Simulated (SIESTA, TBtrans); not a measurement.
**5 atomic layers of InP(001), P-terminated, between Al(100) leads (relaxed at zero bias, lead layers held): electron transport, first of a series**

How does the conductance change along a series of junctions, the first being 5 atomic layers of InP(001), P-terminated, between Al(100) leads (relaxed at zero bias, lead layers held)? The current runs along the third cell vector; the first and last atoms are layers of the leads.

Method: PBE, numerical atomic orbitals (DZP), PseudoDojo norm-conserving files converted to PSML; Green functions with half-infinite leads, in the first sound run; inputs show where later runs differ, in SIESTA 5.4.2 and TBtrans 5.4.2.

**1. Starting point**

The cell holds 31 atoms: 26 Al, 3 P and 2 In. Its edges and angles: a = 4.040 Å, b = 4.040 Å, c = 32.863 Å, α = 90.0°, β = 90.0°, γ = 90.0°. Regions: left electrode layer, 8 atoms (8 Al); scattering region, 15 atoms (10 Al, 3 P and 2 In); right electrode layer, 8 atoms (8 Al). The structure's axis is c.

**2. Relaxation with the leads held**

Contact distances set the coupling to the leads, so they are relaxed before any transport step; the lead layers are held so that they stay copies of the electrode cell.

Contents of RELAX.fdf:

```
SystemLabel RELAX
NumberOfAtoms 31
NumberOfSpecies 3
%block ChemicalSpeciesLabel
  1 13 Al
  2 15 P
  3 49 In
%endblock ChemicalSpeciesLabel
LatticeConstant 1.0 Ang
%block LatticeVectors
  4.040000 0.000000 0.000000
  0.000000 4.040000 0.000000
  0.000000 0.000000 32.862575
%endblock LatticeVectors
AtomicCoordinatesFormat Ang
%block AtomicCoordinatesAndAtomicSpecies
  0.000000 0.000000 1.010000 1
  2.020000 2.020000 1.010000 1
  2.020000 0.000000 3.030000 1
  0.000000 2.020000 3.030000 1
  0.000000 0.000000 5.050000 1
  2.020000 2.020000 5.050000 1
  2.020000 0.000000 7.070000 1
  0.000000 2.020000 7.070000 1
  0.000000 0.000000 9.090000 1
  2.020000 2.020000 9.090000 1
  2.020000 0.000000 11.110000 1
  0.000000 2.020000 11.110000 1
  0.000000 0.000000 12.330328 2
  2.020000 0.000000 13.875808 3
  2.020000 2.020000 15.421288 2
  0.000000 2.020000 16.966767 3
  0.000000 0.000000 18.512247 2
  2.020000 0.000000 19.732575 1
  0.000000 2.020000 19.732575 1
  0.000000 0.000000 21.752575 1
  2.020000 2.020000 21.752575 1
  2.020000 0.000000 23.772575 1
  0.000000 2.020000 23.772575 1
  0.000000 0.000000 25.792575 1
  2.020000 2.020000 25.792575 1
  2.020000 0.000000 27.812575 1
  0.000000 2.020000 27.812575 1
  0.000000 0.000000 29.832575 1
  2.020000 2.020000 29.832575 1
  2.020000 0.000000 31.852575 1
  0.000000 2.020000 31.852575 1
%endblock AtomicCoordinatesAndAtomicSpecies
XC.Functional GGA
XC.Authors PBE
PAO.BasisSize DZP
PAO.EnergyShift 0.01 Ry
PAO.SplitNorm 0.15
Mesh.Cutoff 200 Ry
ElectronicTemperature 1200 K
Spin non-polarized
MaxSCFIterations 100
SCF.MustConverge false
SCF.DM.Tolerance 0.001
SCF.H.Tolerance 0.01 eV
SCF.Mixer.Method Pulay
SCF.Mixer.Weight 0.1
SCF.Mixer.History 8
WriteMullikenPop 1
%block kgrid.MonkhorstPack
  3 0 0 0.0
  0 3 0 0.0
  0 0 1 0.0
%endblock kgrid.MonkhorstPack
MD.TypeOfRun Broyden
MD.Steps 14
MD.MaxForceTol 0.1 eV/Ang
MD.MaxDispl 0.15 Ang
Geometry.Must.Converge false
WriteForces true
WriteMDXmol true
%block Geometry.Constraints
  atom [1 -- 8]
  atom [24 -- 31]
%endblock Geometry.Constraints
```

Started as:

```
$ OMP_NUM_THREADS=1 mpirun -n 4 siesta RELAX.fdf > rlx0.out
```

The log of the run:

```text
[set-up: chosen lines alone; mixer, timer, moment and ruler lines and repeats of a warning are left out throughout]
                           *  WELCOME TO SIESTA  *
reinit: Reading from file RELAX.fdf
reinit: System Label: RELAX
Semicore shell(s) with 10 electrons included in the valence for In
%block PAO.Basis                 # Define Basis set
# WARNING: This information might be incomplete!
Al                    2                    # Species label, number of l-shells
 n=3   0   2                         # n, l, Nzeta
   6.130      4.449
   1.000      1.000
 n=3   1   2 P   1                   # n, l, Nzeta, Polarization, NzetaPol
   7.969      5.883
   1.000      1.000
P                     2                    # Species label, number of l-shells
 n=3   0   2                         # n, l, Nzeta
   4.859      3.414
   1.000      1.000
 n=3   1   2 P   1                   # n, l, Nzeta, Polarization, NzetaPol
   6.081      4.321
   1.000      1.000
In                    4                    # Species label, number of l-shells
 n=5   0   2                         # n, l, Nzeta
   6.130      4.466
   1.000      1.000
 n=5   1   2                         # n, l, Nzeta
   8.345      6.217
   1.000      1.000
 n=4   2   1                         # n, l, Nzeta
   3.597
   1.000
 n=5   2   1                         # n, l, Nzeta
   8.345
   1.000
%endblock PAO.Basis
siesta: System type = bulk
initatomlists: Number of atoms, orbitals, and projectors:     31   413   558
redata: Spin configuration                          = none
redata: Mesh Cutoff                                 =   200.0000 Ry
redata: Max. number of SCF Iter                     =      100
Total number of electrons:   119.000000
siesta: k-grid: Number of k-points = 5
  [ 1 -- 8 ]
  [ 24 -- 31 ]
                        Begin Broyden opt. move =      0
Attempting to read DM from file... Failed...
InitMesh: MESH = 36 x 36 x 288 = 373248
InitMesh: Mesh cutoff (required, used) =   200.000   212.268 Ry
[...]
iscf     Eharris(eV)        E_KS(eV)     FreeEng(eV)     dDmax    Ef(eV) dHmax(eV)
   scf:    1    -5625.672382    -5780.480288    -5780.881243  1.663961 -4.550637 42.299002
   scf:    2     2815.358418    -3110.630221    -3111.138925  0.926839 -4.295715313.024342
   scf:    3    -5591.916505    -5804.362255    -5804.806324  0.853151 -4.397308 19.805431
   scf:    4    -5813.455683    -5812.972864    -5813.402636  0.025590 -4.425300 10.750609
   scf:    5    -5814.997023    -5814.482611    -5814.927127  0.027342 -4.401743  3.601615
   scf:    6    -5814.815796    -5814.723251    -5815.176773  0.034096 -4.395854  2.080350
   scf:    7    -5814.745223    -5814.759592    -5815.212944  0.006477 -4.399031  1.493710
   scf:    8    -5814.768337    -5814.851332    -5815.303839  0.026854 -4.412415  2.265685
   scf:    9    -5814.817212    -5814.900875    -5815.358108  0.019100 -4.409533  0.900358
   scf:   10    -5814.937290    -5814.923107    -5815.379089  0.006733 -4.416164  0.325454
   scf:   11    -5814.931673    -5814.928620    -5815.383924  0.004554 -4.420853  0.077862
   scf:   12    -5814.930495    -5814.929607    -5815.384785  0.002190 -4.422778  0.042890
[... 102 or more further cycles, with the geometry moves between them ...]
   scf:   13    -5816.084655    -5816.084642    -5816.524568  0.000254 -4.453857  0.004970
SCF Convergence by DM+H criterion
max |DM_out - DM_in|         :     0.0002537712
max |H_out - H_in|      (eV) :     0.0049698414
SCF cycle converged after 13 iterations
[...]
siesta: E_KS(eV) =            -5816.0846
[...]
Max    0.221550    constrained
[...]
Begin Broyden opt. move =      8
[...]
InitMesh: MESH = 36 x 36 x 288 = 373248
InitMesh: Mesh cutoff (required, used) =   200.000   212.268 Ry
[...]
iscf     Eharris(eV)        E_KS(eV)     FreeEng(eV)     dDmax    Ef(eV) dHmax(eV)
   scf:    1    -5759.829606    -5797.437014    -5797.873851  0.045543 -4.486034 26.625748
   scf:    2   199793.398547    62257.059882    62256.796712  8.765296-14.685509**********
   scf:    3    -7963.397539    -5777.153425    -5777.599180  8.751574 -4.431230 39.390893
   scf:    4    -5809.924931    -5805.099841    -5805.554103  0.031186 -4.416972 21.928213
   scf:    5    -5817.369230    -5813.526325    -5813.969010  0.047733 -4.441768 10.819685
   scf:    6    -5816.847213    -5815.884406    -5816.324850  0.014181 -4.450418  2.953048
   scf:    7    -5816.103400    -5816.092011    -5816.531852  0.002906 -4.452692  0.101137
   scf:    8    -5816.070358    -5816.085575    -5816.525448  0.000615 -4.453453  0.539714
   scf:    9    -5816.084114    -5816.091514    -5816.531600  0.000585 -4.453354  0.212120
   scf:   10    -5816.092163    -5816.092588    -5816.532637  0.000390 -4.453965  0.042161
   scf:   11    -5816.092607    -5816.092620    -5816.532690  0.000096 -4.454227  0.005208
SCF Convergence by DM+H criterion
max |DM_out - DM_in|         :     0.0000961585
max |H_out - H_in|      (eV) :     0.0052082388
SCF cycle converged after 11 iterations
[...]
siesta: E_KS(eV) =            -5816.0926
[...]
Max    0.092163    constrained
[...]
outcoor: Relaxed atomic coordinates (Ang):
[...]
siesta: Final energy (eV):
siesta:  Band Struct. =   -1311.659820
siesta:       Kinetic =    3091.856385
siesta:       Hartree =    4823.017060
siesta:         Edftu =       0.000000
siesta:       Eso     =       0.000000
siesta:    Ext. field =       0.000000
siesta:         Exch. =   -1833.457805
siesta:         Corr. =    -196.881881
siesta:     Bulk bias =       0.000000
siesta:   Exch.-corr. =   -2030.339685
siesta:  Ion-electron =  -12462.321096
siesta:       Ion-ion =     761.694716
siesta:       Ekinion =       0.000000
siesta: D3 dispersion =       0.000000
siesta:         Total =   -5816.092620
siesta:         Fermi =      -4.454227
siesta: Atomic forces (eV/Ang):
siesta:      1    0.000000    0.000000   -0.061387
siesta:      2   -0.000000   -0.000000   -0.014360
siesta:      3    0.000000   -0.000000   -0.002483
siesta:      4   -0.000000    0.000000   -0.035167
siesta:      5   -0.000000   -0.000000   -0.041915
siesta:      6    0.000000    0.000000    0.086276
siesta:      7    0.000000   -0.000000   -0.562549
siesta:      8   -0.000000    0.000000   -0.670425
siesta:      9   -0.000000   -0.000000   -0.003687
siesta:     10    0.000000    0.000000    0.036811
siesta:     11    0.000000   -0.000000    0.011621
siesta:     12   -0.000000    0.000000   -0.010915
siesta:     13    0.000000   -0.000000    0.017725
siesta:     14    0.000000   -0.000001    0.053050
siesta:     15    0.000001    0.000001    0.027222
siesta:     16   -0.000001   -0.000000   -0.003664
siesta:     17    0.000000   -0.000000    0.066894
siesta:     18   -0.000000   -0.000000    0.092163
siesta:     19    0.000000    0.000000    0.064595
siesta:     20   -0.000000    0.000000    0.043541
siesta:     21   -0.000000    0.000000    0.042654
siesta:     22   -0.000000   -0.000000    0.009740
siesta:     23    0.000000    0.000000    0.010956
siesta:     24   -0.000000   -0.000000    0.385408
siesta:     25   -0.000000    0.000000    0.264509
siesta:     26   -0.000000   -0.000000    0.068133
siesta:     27   -0.000000   -0.000000    0.037243
siesta:     28    0.000000    0.000000    0.042644
siesta:     29   -0.000000   -0.000000   -0.004190
siesta:     30   -0.000000    0.000000    0.046777
siesta:     31    0.000000   -0.000000    0.000402
siesta: ----------------------------------------
siesta:    Tot    0.000000   -0.000000   -0.002375
[...]
WARNING: BASIS_ENTHALPY and BASIS_HARRIS_ENTHALPY files are deprecated. They will be removed in future releases.
[...]
Mulliken Atomic Populations:
Atom #   charge [q] valence [e]  Species
     1    -0.001749    3.001749  Al
     2    -0.002590    3.002590  Al
     3    -0.004880    3.004880  Al
     4    -0.005931    3.005931  Al
     5    -0.006634    3.006634  Al
     6    -0.008054    3.008054  Al
     7     0.035857    2.964143  Al
     8     0.023518    2.976482  Al
     9     0.149704    2.850296  Al
    10    -0.000253    3.000253  Al
    11    -0.043370    3.043370  Al
    12    -0.195558    3.195558  Al
    13     0.178852    4.821148  P
    14    -0.197998   13.197998  In
    15     0.156382    4.843618  P
    16    -0.199704   13.199704  In
    17     0.183216    4.816784  P
    18    -0.192763    3.192763  Al
    19    -0.042273    3.042273  Al
    20     0.120386    2.879614  Al
    21    -0.014179    3.014179  Al
    22     0.024798    2.975202  Al
    23     0.046894    2.953106  Al
    24     0.022101    2.977899  Al
    25     0.018169    2.981831  Al
    26    -0.012773    3.012773  Al
    27    -0.015830    3.015830  Al
    28    -0.004463    3.004463  Al
    29    -0.004713    3.004713  Al
    30    -0.003192    3.003192  Al
    31    -0.002970    3.002970  Al
--------------------
 Total     0.000000
[...]
Job completed
Job completed
```

Run time: 8.4 min. Hardware: 4 MPI ranks of Arm Neoverse V1, shared host; peak memory 1.3 GiB.

The steps of the relaxation:

| step | energy less that of the first step (eV) |
| --- | --- |
| 1 | 0.0000 |
| 2 | -0.3859 |
| 3 | -0.8857 |
| 4 | -0.9150 |
| 5 | -1.0415 |
| 6 | -1.0529 |
| 7 | -1.1529 |
| 8 | -1.1540 |

The atoms that moved most (Å):

| atom | dx | dy | dz | length |
| --- | --- | --- | --- | --- |
| Al19 | 0.000 | 0.000 | 0.377 | 0.377 |
| Al11 | 0.000 | 0.000 | -0.338 | 0.338 |
| Al18 | 0.000 | 0.000 | 0.250 | 0.250 |
| Al20 | 0.000 | 0.000 | 0.250 | 0.250 |
| Al12 | 0.000 | 0.000 | -0.219 | 0.219 |
| Al9 | 0.000 | 0.000 | -0.184 | 0.184 |
| Al21 | 0.000 | 0.000 | 0.144 | 0.144 |
| Al22 | 0.000 | 0.000 | 0.131 | 0.131 |

The relaxed structure:

```cif
data_structure
_symmetry_space_group_name_H-M 'P 1'
_symmetry_Int_Tables_number 1
_cell_length_a 4.0400
_cell_length_b 4.0400
_cell_length_c 32.8626
_cell_angle_alpha 90.000
_cell_angle_beta 90.000
_cell_angle_gamma 90.000
_cell_volume 536.37
loop_
_atom_site_label
_atom_site_type_symbol
_atom_site_fract_x
_atom_site_fract_y
_atom_site_fract_z
_atom_site_occupancy
Al1 Al 0.00000 0.00000 0.03073 1
Al2 Al 0.50000 0.50000 0.03073 1
Al3 Al 0.50000 0.00000 0.09220 1
Al4 Al 0.00000 0.50000 0.09220 1
Al5 Al 0.00000 0.00000 0.15367 1
Al6 Al 0.50000 0.50000 0.15367 1
Al7 Al 0.50000 0.00000 0.21514 1
Al8 Al 0.00000 0.50000 0.21514 1
Al9 Al 0.00000 0.00000 0.27100 1
Al10 Al 0.50000 0.50000 0.27384 1
Al11 Al 0.50000 0.00000 0.32780 1
Al12 Al 0.00000 0.50000 0.33141 1
P13 P 0.00000 0.00000 0.37455 1
In14 In 0.50000 0.00000 0.42418 1
P15 P 0.50000 0.50000 0.46943 1
In16 In 0.00000 0.50000 0.51479 1
P17 P 0.00000 0.00000 0.56455 1
Al18 Al 0.50000 0.00000 0.60807 1
Al19 Al 0.00000 0.50000 0.61192 1
Al20 Al 0.00000 0.00000 0.66953 1
Al21 Al 0.50000 0.50000 0.66630 1
Al22 Al 0.50000 0.00000 0.72739 1
Al23 Al 0.00000 0.50000 0.72699 1
Al24 Al 0.00000 0.00000 0.78486 1
Al25 Al 0.50000 0.50000 0.78486 1
Al26 Al 0.50000 0.00000 0.84633 1
Al27 Al 0.00000 0.50000 0.84633 1
Al28 Al 0.00000 0.00000 0.90780 1
Al29 Al 0.50000 0.50000 0.90780 1
Al30 Al 0.50000 0.00000 0.96927 1
Al31 Al 0.00000 0.50000 0.96927 1
```

Numbers from this step:

```
free energy                            : -5816.5327 eV
Fermi energy                           : -4.454 eV
orbitals                               : 413
largest force component on a free atom : 0.09216 eV/Å
geometry steps                         : 9
```

The path lists 8 of the run's 9 geometries; the energy of the last one is missing from the table. From the first geometry to the last the energy changes by -1.16 eV.

**3. Bulk run of the lead**

This step: PBE, numerical atomic orbitals (DZP), PseudoDojo norm-conserving files converted to PSML; periodic bulk run (SIESTA 5.4.2).

System of this step: principal layer of the lead. The cell holds 8 atoms: 8 Al. Cell: a = 4.040 Å, b = 4.040 Å, c = 8.080 Å, α = 90.0°, β = 90.0°, γ = 90.0°. The structure's axis is c.

First the electrode alone: a periodic run of one principal layer, saved for the self-energies. Its Fermi level is the reference for all that follows.

Contents of ELEC.fdf:

```
SystemLabel ELEC
NumberOfAtoms 8
NumberOfSpecies 3
%block ChemicalSpeciesLabel
  1 13 Al
  2 15 P
  3 49 In
%endblock ChemicalSpeciesLabel
LatticeConstant 1.0 Ang
%block LatticeVectors
  4.040000 0.000000 0.000000
  0.000000 4.040000 0.000000
  0.000000 0.000000 8.080000
%endblock LatticeVectors
AtomicCoordinatesFormat Ang
%block AtomicCoordinatesAndAtomicSpecies
  0.000000 0.000000 1.010000 1
  2.020000 2.020000 1.010000 1
  2.020000 0.000000 3.030000 1
  0.000000 2.020000 3.030000 1
  0.000000 0.000000 5.050000 1
  2.020000 2.020000 5.050000 1
  2.020000 0.000000 7.070000 1
  0.000000 2.020000 7.070000 1
%endblock AtomicCoordinatesAndAtomicSpecies
XC.Functional GGA
XC.Authors PBE
PAO.BasisSize DZP
PAO.EnergyShift 0.01 Ry
PAO.SplitNorm 0.15
Mesh.Cutoff 250 Ry
ElectronicTemperature 300 K
Spin non-polarized
MaxSCFIterations 200
SCF.MustConverge true
SCF.DM.Tolerance 0.0001
SCF.H.Tolerance 0.001 eV
SCF.Mixer.Method Pulay
SCF.Mixer.Weight 0.05
SCF.Mixer.History 10
WriteMullikenPop 1
%block kgrid.MonkhorstPack
  6 0 0 0.0
  0 6 0 0.0
  0 0 12 0.0
%endblock kgrid.MonkhorstPack
Diag.ParallelOverK true
TS.HS.Save true
TS.DE.Save true
```

Started as:

```
$ OMP_NUM_THREADS=1 mpirun -n 4 siesta ELEC.fdf > s0.lead.out
```

The log of the run:

```text
[set-up: chosen lines alone; mixer, timer, moment and ruler lines and repeats of a warning are left out throughout]
                           *  WELCOME TO SIESTA  *
reinit: Reading from file ELEC.fdf
reinit: System Label: ELEC
Semicore shell(s) with 10 electrons included in the valence for In
%block PAO.Basis                 # Define Basis set
# WARNING: This information might be incomplete!
Al                    2                    # Species label, number of l-shells
 n=3   0   2                         # n, l, Nzeta
   6.130      4.449
   1.000      1.000
 n=3   1   2 P   1                   # n, l, Nzeta, Polarization, NzetaPol
   7.969      5.883
   1.000      1.000
P                     2                    # Species label, number of l-shells
 n=3   0   2                         # n, l, Nzeta
   4.859      3.414
   1.000      1.000
 n=3   1   2 P   1                   # n, l, Nzeta, Polarization, NzetaPol
   6.081      4.321
   1.000      1.000
In                    4                    # Species label, number of l-shells
 n=5   0   2                         # n, l, Nzeta
   6.130      4.466
   1.000      1.000
 n=5   1   2                         # n, l, Nzeta
   8.345      6.217
   1.000      1.000
 n=4   2   1                         # n, l, Nzeta
   3.597
   1.000
 n=5   2   1                         # n, l, Nzeta
   8.345
   1.000
%endblock PAO.Basis
siesta: System type = bulk
initatomlists: Number of atoms, orbitals, and projectors:      8   104   144
redata: Spin configuration                          = none
redata: Mesh Cutoff                                 =   250.0000 Ry
redata: Max. number of SCF Iter                     =      200
Total number of electrons:    24.000000
siesta: k-grid: Number of k-points = 240
Attempting to read DM from file... Failed...
InitMesh: MESH = 40 x 40 x 80 = 128000
InitMesh: Mesh cutoff (required, used) =   250.000   270.931 Ry
[...]
iscf     Eharris(eV)        E_KS(eV)     FreeEng(eV)     dDmax    Ef(eV) dHmax(eV)
   scf:    1     -481.147453     -503.927967     -503.934784  1.649032 -4.636095  0.067310
   scf:    2     -503.929776     -503.928872     -503.935675  0.001825 -4.638046  0.063763
   scf:    3     -503.944680     -503.936961     -503.943513  0.031350 -4.674438  0.000718
   scf:    4     -503.936961     -503.936961     -503.943513  0.000088 -4.674454  0.000393
SCF Convergence by DM+H criterion
max |DM_out - DM_in|         :     0.0000877021
max |H_out - H_in|      (eV) :     0.0003925627
SCF cycle converged after 4 iterations
[...]
siesta: E_KS(eV) =             -503.9370
[...]
Max    0.000000    constrained
[...]
siesta: Final energy (eV):
siesta:  Band Struct. =    -218.886643
siesta:       Kinetic =     184.733382
siesta:       Hartree =       0.758934
siesta:         Edftu =       0.000000
siesta:       Eso     =       0.000000
siesta:    Ext. field =       0.000000
siesta:         Exch. =    -201.165648
siesta:         Corr. =     -34.619771
siesta:     Bulk bias =       0.000000
siesta:   Exch.-corr. =    -235.785420
siesta:  Ion-electron =    -168.999287
siesta:       Ion-ion =    -284.644571
siesta:       Ekinion =       0.000000
siesta: D3 dispersion =       0.000000
siesta:         Total =    -503.936961
siesta:         Fermi =      -4.674454
[...]
WARNING: BASIS_ENTHALPY and BASIS_HARRIS_ENTHALPY files are deprecated. They will be removed in future releases.
[...]
Mulliken Atomic Populations:
Atom #   charge [q] valence [e]  Species
     1     0.000000    3.000000  Al
     2     0.000000    3.000000  Al
     3     0.000000    3.000000  Al
     4    -0.000000    3.000000  Al
     5     0.000000    3.000000  Al
     6    -0.000000    3.000000  Al
     7    -0.000000    3.000000  Al
     8    -0.000000    3.000000  Al
--------------------
 Total     0.000000
[...]
Job completed
Job completed
```

The job ended after 16 s (4 MPI ranks; peak memory 0.9 GiB).

This step gave:

```yaml
free_energy: -503.9435 eV
fermi_energy: -4.674 eV
orbitals: 104
largest_coupling_past_the_next_principal_layer: 0 eV
```

SIESTA lists orbital radii in bohr. The longest on the lead's atoms, 7.97 bohr, is 4.22 Å, so two such orbitals overlap up to 8.43 Å; the nearest atoms of layers two apart are 10.30 Å apart. The projectors of the pseudopotentials let the Hamiltonian reach a little farther than the overlap.

The open system couples each principal layer to its neighbours alone. The stored Hamiltonian has no element past the next layer.

(Part 1 of 3 ends here.)

[Logs are printed without paths, hosts, clocks, repeated set-up lines and the standing remarks that a program may print on its own settings, such as how far it seeks lower states.]

[Hosts, paths, dates, database ids (printed as entryN), source tags and the programs' standing remarks are cut or masked in the printed files.]

[The hand estimate by Mott's formula is printed only where it lies within 25 % of the full integral.]
